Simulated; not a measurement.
# CaF2/CeO2: short-period superlattices, part 3 of 4

Aim: gap, minibands and decay constants of CaF2/CeO2 superlattices of several periods. The crystals are CaF2 fluorite(111) and CeO2 fluorite(111), on a common net of side 3.896 Å (+0.0 % and +0.9 % against typed lattice constants near PBE's). Layer spacings come from each crystal relaxed along the normal on that net, and the joins take bond lengths estimated from both crystals. The stacks are then relaxed. The first steps treat the bulk crystals alone.

PBE DFT, plane waves, PAW files (the session's first sound run).

So far, gap on path (eV): step 3 (the bulk crystal and its band edges, strain 0, crystal CaF2 fluorite(111)) 7.15; step 5 (the bulk crystal and its band edges, strain 0.0091, crystal CeO2 fluorite(111)) 1.87; step 7 (band edges of the superlattice, atomic layers of each crystal 3×3, k-mesh 8×8×4) 1.97.

## Step 8: Minibands and complex bands along the stacking, atomic layers of each crystal 3×3, k-mesh 8×8×4

This step: PBE DFT, plane waves, PAW files; complex bands by layer matching along the plane's normal.

The whole cell is now the period, so open channels are minibands and Im kz is the decay through the stack.

The input, input.yaml:

```yaml
crystal:
  lattice:
    - [3.896, 0.0, 0.0]
    - [-1.948, 3.3740349731, 0.0]
    - [-1.948, 1.1246783244, 6.3058533981]
  atoms:
    - { symbol: F, position: [0.0035116969, -0.0035116969, 0.0105351618] }
    - { symbol: Ca, position: [0.3753748342, 0.6246251658, 0.1261245027] }
    - { symbol: F, position: [0.7472379716, 0.2527620284, 0.2417138436] }
    - { symbol: O, position: [0.5018501815, 0.4981498185, 0.5055505355] }
    - { symbol: Ce, position: [0.8753748342, 0.1246251658, 0.6261245027] }
    - { symbol: O, position: [0.248899487, -0.248899487, 0.7466984699] }
kpoints:
  mp_grid: { grid: [8, 8, 4] }
scf:
  occupations: { method: fixed }
  max_iter: 120
hamiltonian:
  xc: pbe
output:
  eigenvalues: true
  transmission:
    leads: [[0, 0]]
    kpoints: [[0.0, 0.0], [0.0, -0.5]]
    e_range: [-1.5, 3.47]
    de: 0.07
```

Command:

```sh
> dft run input.yaml --threads 4 --pin off --max-ram 10240MiB --backend cpu --events-out ev --progress --plain --runs-dir out
```

Numbers of over 12 decimals in the logs are rounded to 6 here.

The program printed:

```text
[...]
Crystal: 6 atoms, lattice volume = 82.892 Å³
Basis set: ecut = 420 eV, 1653 PW (Γ)
Bands: 30, of which v1, the nominal top of the filled ones, is band 24 counted from 1 (23 counted from 0)
Symmetry: 4 space group operations
k-points: 78 of 256
[...]
SCF iter   1: F=—  HF=-11155.201716 eV  |F-HF|=—  |Δ(HF+E_count)|=         —  Δρ=4.08e-3  dr2=1.92e-2  ethr=1.77e-3  ⟨swp⟩=4.0  Hψ=8379  notcnv=0  defer=107
[...]
SCF iter   9: F=-11155.201001 eV  HF=-11155.201001 eV  |F-HF|=4.00e-9  |Δ(HF+E_count)|=   9.01e-8  Δρ=3.01e-6  dr2=1.11e-8  ethr=2.08e-10  ⟨swp⟩=7.6  Hψ=8681  notcnv=0
SCF 1 converged in 9 iterations: F = -11155.201001 eV  dr2 = 1.11e-8
[...]
transmission: 10 of 20 steps passed
transmission: 20 of 20 steps passed
SCF converged after 9 iterations
Free energy (F): -11155.201001 eV
[...]
Internal energy: -11155.201001 eV  (E = F + TS)
E sigma→0 (E₀):  -11155.201001 eV
Fermi energy:    7.681807 eV
[...]
--- Band table (eV; the first three rows and the last of 78) ---
  k-point 0: bands = [... 20 lower, 6.1773, 7.0381, 7.5196, 7.5196, 9.7198, 9.7198, 9.7828, 9.9620, ... 2 higher]
  k-point 1: bands = [... 20 lower, 6.2992, 6.9197, 7.4918, 7.4918, 9.7132, 9.7132, 9.7723, 9.9620, ... 2 higher]
  k-point 2: bands = [... 20 lower, 6.5613, 6.6586, 7.4637, 7.4637, 9.7066, 9.7066, 9.7641, 9.9620, ... 2 higher]
  k-point 77: bands = [... 20 lower, 6.5754, 7.1087, 7.2739, 7.5263, 9.6620, 9.7018, 9.7409, 9.7867, ... 2 higher]
--- Transmission ---
  basis      : 121 plane waves across, 10 finite elements along
  points     : 2, as listed
  energies   : 72 from -1.500000 to 3.470000 eV about the Fermi level, 0.070000 eV apart; the leads are filled to 0.990108 eV, and channels, transmission and decay are at 1.020000 eV
  crystal 0  : F2Ca1O2Ce1, at the sites [0, 0], period 6.3059 Å: whole cells are its period
    offset         : up to 0.0000 Å between an atom of the period and one for which it stands
    channels       : 0.000000e0 a spin
    conductance    : none, the energies end too early or step too widely for 300 K: set another output.transmission.e_range or a lower de, or, where they end at an eighth of basis.ecutwfc, a higher one
    slowest decay  : 0.5877 /Å at (0.0000, -0.5000)
```

Run time: 8.4 s. Hardware: 4 threads of Arm Neoverse V2, shared host; peak memory 0.52 GiB; 23 s of CPU time.

This step gave:

```yaml
decay_constant_at_the_filling_level_zone_centre: 0.6054 Å⁻¹
decay_constant_at_the_filling_level_slowest_listed_point: 0.5877 Å⁻¹
```

Lower lead, k parallel (0, 0); values up to 1.5 1/Å, a degenerate pair printed once or twice; energies at which all values exceed this have no row. Im kz of the slowest decaying states against energy, zero at the highest filled level on the SCF mesh:

```csv
energy (eV),decay 1 (Å⁻¹),decay 2 (Å⁻¹),decay 3 (Å⁻¹),decay 4 (Å⁻¹)
-1.5000,0.560,0.596,0.596,0.631
-1.2200,0.601,0.603,0.950,0.950
-1.0100,0.589,0.605,0.970,0.970
-0.7300,0.547,0.602,1.000,1.000
-0.5200,0.252,0.483,0.483,0.593
-0.2400,0.182,0.182,0.466,0.569
-0.0300,0.393,0.393,0.546,0.564
0.2500,0.565,0.565,0.580,0.580
0.5300,0.594,0.599,0.654,0.654
0.7400,0.601,0.609,0.703,1.31
1.0200,0.605,0.623,0.757,1.14
1.2300,0.604,0.635,0.796,1.01
1.5100,0.593,0.662,0.850,0.877
1.7200,0.570,0.705,0.758,0.900
2.0000,0.358,0.470,0.910,1.02
2.2800,0.450,0.623,0.681,0.686
2.4900,0.460,0.519,0.698,0.721
2.7700,0.318,0.374,0.374,0.604
2.9800,0.415,0.581,0.697,0.884
3.2600,0.440,0.648,0.789,0.910
```

Lower lead, k parallel (0, -0.5); values up to 1.5 1/Å, a degenerate pair printed once or twice; energies at which all values exceed this have no row. Table of Im kz of the slowest decaying states by energy, zero at the highest filled level on the SCF mesh:

```csv
energy (eV),decay 1 (Å⁻¹),decay 2 (Å⁻¹),decay 3 (Å⁻¹),decay 4 (Å⁻¹)
-1.5000,0.329,0.472,0.535,0.680
-1.2200,0.221,0.319,0.545,0.677
-1.0100,0.289,0.477,0.622,0.675
-0.7300,0.191,0.399,0.564,0.673
-0.5200,0.187,0.284,0.450,0.672
-0.2400,0.0906,0.677,0.705,0.760
-0.0300,0.283,0.395,0.686,0.791
0.2500,0.441,0.520,0.708,0.835
0.5300,0.520,0.594,0.748,0.884
0.7400,0.557,0.629,0.803,0.902
1.0200,0.588,0.660,0.902,0.920
1.2300,0.598,0.676,0.851,0.931
1.5100,0.593,0.701,0.824,0.945
1.7200,0.564,0.726,0.740,0.866
2.0000,0.193,0.384,0.495,0.656
2.2800,0.604,0.725,0.832,0.972
2.4900,0.489,0.598,0.639,0.696
2.7700,0.477,0.599,0.683,0.854
2.9800,0.415,0.571,0.617,0.775
3.2600,0.528,0.629,0.634,0.831
```

At the listed wavevectors the last open channel is at -0.17 eV and the next at +2.28 eV on the grid, wider than the gap, since narrow bands can fall between grid energies. At +1.02 eV, the grid energy nearest the filling level (the middle of the gap on the SCF mesh), the slowest state at the listed wavevectors decays with κ = 0.588 Å⁻¹, its amplitude falling by e over 1.7 Å.

## Step 9: Relaxation, stack CaF2 9 / CeO2 9, atomic layers of each crystal 9×9

This step: PBE DFT, plane waves, PAW files.

System of this step: CaF2 (9) / CeO2 (9). The cell holds 18 atoms: 6 F, 3 Ca, 6 O and 3 Ce. Its edges and angles: a = 3.896 Å, b = 3.896 Å, c = 18.918 Å, α = 90.0°, β = 90.0°, γ = 120.0°. Regions: 0: CaF2, 9 atoms (6 F and 3 Ca); 1: CeO2, 9 atoms (6 O and 3 Ce). The structure's axis is c.

The stack is relaxed at a fixed cell, since the spacings at the joins were only estimated. The total length stays as laid.

The input, input.yaml:

```yaml
crystal:
  lattice:
    - [3.896, 0.0, 0.0]
    - [-1.948, 3.3740349731, 0.0]
    - [0.0, 0.0, 18.9175601944]
  atoms:
    - { symbol: F, position: [0.0, 0.0, 0.0] }
    - { symbol: Ca, position: [0.3333333333, 0.6666666667, 0.0420415009] }
    - { symbol: F, position: [0.6666666667, 0.3333333333, 0.0840830018] }
    - { symbol: F, position: [0.3333333333, 0.6666666667, 0.1681660036] }
    - { symbol: Ca, position: [0.6666666667, 0.3333333333, 0.2102075045] }
    - { symbol: F, position: [0.0, 0.0, 0.2522490054] }
    - { symbol: F, position: [0.6666666667, 0.3333333333, 0.3363320072] }
    - { symbol: Ca, position: [0.0, 0.0, 0.3783735081] }
    - { symbol: F, position: [0.3333333333, 0.6666666667, 0.420415009] }
    - { symbol: O, position: [0.0, 0.0, 0.5038401448] }
    - { symbol: Ce, position: [0.3333333333, 0.6666666667, 0.5450401748] }
    - { symbol: O, position: [0.6666666667, 0.3333333333, 0.5862402048] }
    - { symbol: O, position: [0.3333333333, 0.6666666667, 0.6690074745] }
    - { symbol: Ce, position: [0.6666666667, 0.3333333333, 0.7102075045] }
    - { symbol: O, position: [0.0, 0.0, 0.7514075345] }
    - { symbol: O, position: [0.6666666667, 0.3333333333, 0.8341748042] }
    - { symbol: Ce, position: [0.0, 0.0, 0.8753748342] }
    - { symbol: O, position: [0.3333333333, 0.6666666667, 0.9165748642] }
kpoints:
  mp_grid: { grid: [8, 8, 2] }
scf:
  occupations: { method: fixed }
  max_iter: 120
hamiltonian:
  xc: pbe
output:
  eigenvalues: false
  forces: true
relax:
  f_tol: 0.02
  max_steps: 40
```

The program printed:

```text
[...]
Crystal: 18 atoms, lattice volume = 248.676 Å³
Basis set: ecut = 420 eV, 4911 PW (Γ), exchange–correlation on 54×54×256 points (8 copies of the dense FFT grid, shifted against one another)
Bands: 90, of which v1, the nominal top of the filled ones, is band 72 counted from 1 (71 counted from 0)
Symmetry: 12 space group operations
[...]
k-points: 20 of 128
[...]
SCF iter   1: F=—  HF=-33466.451729 eV  |F-HF|=—  |Δ(HF+E_count)|=         —  Δρ=4.59e-3  dr2=1.22e-1  ethr=1.77e-3  ⟨swp⟩=4.0  Hψ=5308  notcnv=0  defer=166
[...]
SCF iter  10: F=-33466.437023 eV  HF=-33466.437025 eV  |F-HF|=1.13e-6  |Δ(HF+E_count)|=   1.64e-7  Δρ=2.55e-5  dr2=1.97e-6  ethr=6.94e-9  ⟨swp⟩=4.0  Hψ=5750  notcnv=0
SCF 1 converged in 10 iterations: F = -33466.437023 eV  dr2 = 1.97e-6
[...]
relax step   1: F+E_penalty+E_count = -33466.43702345 eV  Δ(F+E_penalty+E_count) = +0.000e0 eV  max|allowed force component| = 6.356e-1 eV/Å  Δτ_max = 0.0000 Å  (10 SCF iters, dr2 threshold 1.00e-5 eV, accepted)
[...]
SCF iter   8: F=-33466.491310 eV  HF=-33466.491317 eV  |F-HF|=7.23e-6  |Δ(HF+E_count)|=   5.18e-6  Δρ=4.15e-5  dr2=1.13e-5  ethr=1.75e-8  ⟨swp⟩=4.0  Hψ=6096  notcnv=0
SCF 2 converged in 8 iterations: F = -33466.491310 eV  dr2 = 1.13e-5
relax step   2: F+E_penalty+E_count = -33466.49131013 eV  Δ(F+E_penalty+E_count) = -5.429e-2 eV  max|allowed force component| = 2.111e-1 eV/Å  Δτ_max = 0.0791 Å  (8 SCF iters, dr2 threshold 2.52e-5 eV, accepted)
SCF iter   1: F=—  HF=-33466.497801 eV  |F-HF|=—  |Δ(HF+E_count)|=         —  Δρ=1.94e-3  dr2=1.48e-2  ethr=1.01e-4  ⟨swp⟩=2.5  Hψ=2986  notcnv=0  defer=247
[...]
SCF iter   9: F=-33466.494491 eV  HF=-33466.494492 eV  |F-HF|=5.56e-7  |Δ(HF+E_count)|=   3.87e-7  Δρ=1.57e-5  dr2=9.33e-7  ethr=1.93e-9  ⟨swp⟩=4.1  Hψ=6137  notcnv=0
SCF 3 converged in 9 iterations: F = -33466.494491 eV  dr2 = 9.33e-7
relax step   3: F+E_penalty+E_count = -33466.49449146 eV  Δ(F+E_penalty+E_count) = -3.181e-3 eV  max|allowed force component| = 1.942e-1 eV/Å  Δτ_max = 0.0326 Å  (9 SCF iters, dr2 threshold 2.79e-6 eV, accepted)
[...]
relax step   4: F+E_penalty+E_count = -33466.49848571 eV  Δ(F+E_penalty+E_count) = -3.994e-3 eV  max|allowed force component| = 1.900e-2 eV/Å  Δτ_max = 0.0160 Å  (7 SCF iters, dr2 threshold 4.16e-6 eV, accepted)
[...]
SCF iter   5: F=-33466.498487 eV  HF=-33466.498487 eV  |F-HF|=4.01e-8  |Δ(HF+E_count)|=   1.07e-7  Δρ=4.29e-6  dr2=6.40e-8  ethr=6.94e-11  ⟨swp⟩=3.3  Hψ=6549  notcnv=0
SCF 5 converged in 5 iterations: F = -33466.498487 eV  dr2 = 6.40e-8
relax step   5: F+E_penalty+E_count = -33466.49848652 eV  Δ(F+E_penalty+E_count) = -8.038e-7 eV  max|allowed force component| = 1.902e-2 eV/Å  Δτ_max = 0.0000 Å  (5 SCF iters, accepted)
SCF converged after 5 iterations
Free energy (F): -33466.498487 eV
[...]
Internal energy: -33466.498487 eV  (E = F + TS)
E sigma→0 (E₀):  -33466.498487 eV
Fermi energy:    7.674977 eV
[...]
--- Forces (eV/Å), atoms counted from 1 ---
  atom   1  F      0.00000000     0.00000000     0.00725510
  atom   2  Ca     0.00000000     0.00000000    -0.00450784
  atom   3  F      0.00000000    -0.00000000     0.01901638
  atom   4  F      0.00000000     0.00000000    -0.01554786
  atom   5  Ca    -0.00000000    -0.00000000     0.00000000
  atom   6  F      0.00000000    -0.00000000     0.01554786
  atom   7  F      0.00000000     0.00000000    -0.01901638
  atom   8  Ca    -0.00000000    -0.00000000     0.00450784
  atom   9  F      0.00000000    -0.00000000    -0.00725510
  atom  10  O      0.00000000     0.00000000    -0.00426283
  atom  11  Ce     0.00000000     0.00000000     0.00782315
  atom  12  O     -0.00000000    -0.00000000     0.01277331
  atom  13  O      0.00000000     0.00000000    -0.01276823
  atom  14  Ce    -0.00000000     0.00000000     0.00000000
  atom  15  O      0.00000000    -0.00000000     0.01276823
  atom  16  O     -0.00000000     0.00000000    -0.01277331
  atom  17  Ce     0.00000000    -0.00000000    -0.00782315
  atom  18  O     -0.00000000    -0.00000000     0.00426283
  max |Σ_I F_I| component: 1.19e-17 eV/Å
--- Relaxed structure (5 steps of the walk, 5 accepted, 0 SCFs on fresh bases) ---
  F+E_penalty+E_count = -33466.49848652 eV   max|allowed force component| = 1.902e-2 eV/Å
  atoms:
    - { symbol: F, position: [0, 0, 0.00398903] }
    - { symbol: Ca, position: [0.333333, 0.666667, 0.043248] }
    - { symbol: F, position: [0.666667, 0.333333, 0.084621] }
    - { symbol: F, position: [0.333333, 0.666667, 0.168898] }
    - { symbol: Ca, position: [0.666667, 0.333333, 0.2102075045] }
    - { symbol: F, position: [0, 0, 0.251517] }
    - { symbol: F, position: [0.666667, 0.333333, 0.335794] }
    - { symbol: Ca, position: [0, 0, 0.377167] }
    - { symbol: F, position: [0.333333, 0.666667, 0.416426] }
    - { symbol: O, position: [0, 0, 0.505777] }
    - { symbol: Ce, position: [0.333333, 0.666667, 0.546220] }
    - { symbol: O, position: [0.666667, 0.333333, 0.587241] }
    - { symbol: O, position: [0.333333, 0.666667, 0.669030] }
    - { symbol: Ce, position: [0.666667, 0.333333, 0.7102075045] }
    - { symbol: O, position: [0, 0, 0.751385] }
    - { symbol: O, position: [0.666667, 0.333333, 0.833174] }
    - { symbol: Ce, position: [0, 0, 0.874195] }
    - { symbol: O, position: [0.333333, 0.666667, 0.914638] }
[...]
```

The job ended after 25 s (4 threads; peak memory 0.96 GiB; 97 s of CPU time).

Step by step:

```csv
step,energy less that of the first step (eV),largest force component (eV/Å)
1,0.0000,0.6356
2,-0.0543,0.2111
3,-0.0575,0.1942
4,-0.0615,0.0190
5,-0.0615,0.0190
```

The run keeps the 12 symmetry operations that it works with, so distortions that break them were not tested.

The atoms that moved most (Å):

```csv
atom,dx,dy,dz,length
F9,0.000,0.000,-0.075,0.075
F1,0.000,0.000,0.075,0.075
O10,0.000,0.000,0.037,0.037
O18,0.000,0.000,-0.037,0.037
Ca2,0.000,0.000,0.023,0.023
Ca8,0.000,0.000,-0.023,0.023
Ce17,0.000,0.000,-0.022,0.022
Ce11,0.000,0.000,0.022,0.022
```

Numbers from this step:

```yaml
free_energy: -33466.4985 eV
fermi_energy: 7.675 eV
```

The largest force component on a free atom ends at 0.019 eV/Å.

## Step 10: Band edges of the superlattice, atomic layers of each crystal 9×9, k-mesh 8×8×2

Another period, with its own band edges.

The input, input.yaml:

```yaml
crystal:
  lattice:
    - [3.896, 0.0, 0.0]
    - [-1.948, 3.3740349731, 0.0]
    - [0.0, 0.0, 18.9175601944]
  atoms:
    - { symbol: F, position: [0.0, 0.0, 0.0039890326] }
    - { symbol: Ca, position: [0.3333333333, 0.6666666667, 0.0432483983] }
    - { symbol: F, position: [0.6666666667, 0.3333333333, 0.0846210733] }
    - { symbol: F, position: [0.3333333333, 0.6666666667, 0.16889757] }
    - { symbol: Ca, position: [0.6666666667, 0.3333333333, 0.2102075045] }
    - { symbol: F, position: [0.0, 0.0, 0.251517439] }
    - { symbol: F, position: [0.6666666667, 0.3333333333, 0.3357939357] }
    - { symbol: Ca, position: [0.0, 0.0, 0.3771666107] }
    - { symbol: F, position: [0.3333333333, 0.6666666667, 0.4164259764] }
    - { symbol: O, position: [0.0, 0.0, 0.5057768091] }
    - { symbol: Ce, position: [0.3333333333, 0.6666666667, 0.546220016] }
    - { symbol: O, position: [0.6666666667, 0.3333333333, 0.5872407331] }
    - { symbol: O, position: [0.3333333333, 0.6666666667, 0.6690300148] }
    - { symbol: Ce, position: [0.6666666667, 0.3333333333, 0.7102075045] }
    - { symbol: O, position: [0.0, 0.0, 0.7513849942] }
    - { symbol: O, position: [0.6666666667, 0.3333333333, 0.8331742759] }
    - { symbol: Ce, position: [0.0, 0.0, 0.874194993] }
    - { symbol: O, position: [0.3333333333, 0.6666666667, 0.9146381999] }
kpoints:
  mp_grid: { grid: [8, 8, 2] }
  band_path: { path: [VBM, CBM], npoints: 24 }
scf:
  occupations: { method: fixed }
  max_iter: 120
hamiltonian:
  xc: pbe
output:
  eigenvalues: true
  write_potential: true
  write_density: true
  volumetric_format: npy
```

The program printed:

```text
[...]
Crystal: 18 atoms, lattice volume = 248.676 Å³
Basis set: ecut = 420 eV, 4911 PW (Γ)
Bands: 90, of which v1, the nominal top of the filled ones, is band 72 counted from 1 (71 counted from 0)
Symmetry: 12 space group operations
[...]
k-points: 20 of 128
[...]
SCF iter   1: F=—  HF=-33466.517907 eV  |F-HF|=—  |Δ(HF+E_count)|=         —  Δρ=4.44e-3  dr2=1.25e-1  ethr=1.77e-3  ⟨swp⟩=4.2  Hψ=5682  notcnv=0  defer=157
[...]
SCF iter  13: F=-33466.499103 eV  HF=-33466.499103 eV  |F-HF|=1.92e-8  |Δ(HF+E_count)|=   8.91e-8  Δρ=4.03e-6  dr2=4.71e-8  ethr=6.94e-11  ⟨swp⟩=8.6  Hψ=6135  notcnv=0
SCF 1 converged in 13 iterations: F = -33466.499103 eV  dr2 = 4.71e-8
[...]
SCF converged after 13 iterations
Free energy (F): -33466.499103 eV
[...]
Internal energy: -33466.499103 eV  (E = F + TS)
E sigma→0 (E₀):  -33466.499103 eV
Fermi energy:    7.674500 eV
[...]
--- Band table (eV; the first three rows and the last of 20) ---
  k-point 0: bands = [... 68 lower, 7.2453, 7.2453, 7.2905, 7.2905, 9.6770, 9.7399, 9.7399, 9.7612, ... 14 higher]
  k-point 1: bands = [... 68 lower, 7.2454, 7.2454, 7.2904, 7.2904, 9.6763, 9.7399, 9.7399, 9.7612, ... 14 higher]
  k-point 2: bands = [... 68 lower, 7.2709, 7.3632, 7.3882, 7.5169, 9.6781, 9.7304, 9.7571, 9.7597, ... 14 higher]
  k-point 19: bands = [... 68 lower, 7.1931, 7.3075, 7.5634, 7.5862, 9.6393, 9.6507, 9.7092, 9.7140, ... 14 higher]
```

Wall time 52 s (4 threads); peak memory 0.94 GiB.

This step gave:

* free energy: -33466.4991 eV
* gap on the k-mesh: 1.942 eV
* gap on path: 1.941 eV, by band count; negative where bands overlap
* edge places on path: 0, 1.406 1/A along the path

Electronic bands along the path, in eV, zero at the Fermi level (highest filled level under fixed occupations); v1 is the highest filled band, c1 the lowest empty one:

```csv
point,v4,v3,v2,v1,c1,c2,c3,c4
VBM,-0.45,-0.21,-0.17,0.00,2.01,2.03,2.07,2.11
halfway,-0.40,-0.31,-0.29,-0.16,2.00,2.06,2.08,2.08
CBM,-0.46,-0.44,-0.39,-0.21,1.94,1.98,2.00,2.04
```

The searched edges give 1.94 eV, as on the mesh.

(Part 3 of 4 ends here.)

[Logs are printed without paths, hosts, clocks, repeated set-up lines and the standing remarks that a program may print on its own settings, such as how far it seeks lower states.]

[Hosts, paths, dates, database ids (printed as entryN), source tags and the programs' standing remarks are cut or masked in the printed files.]
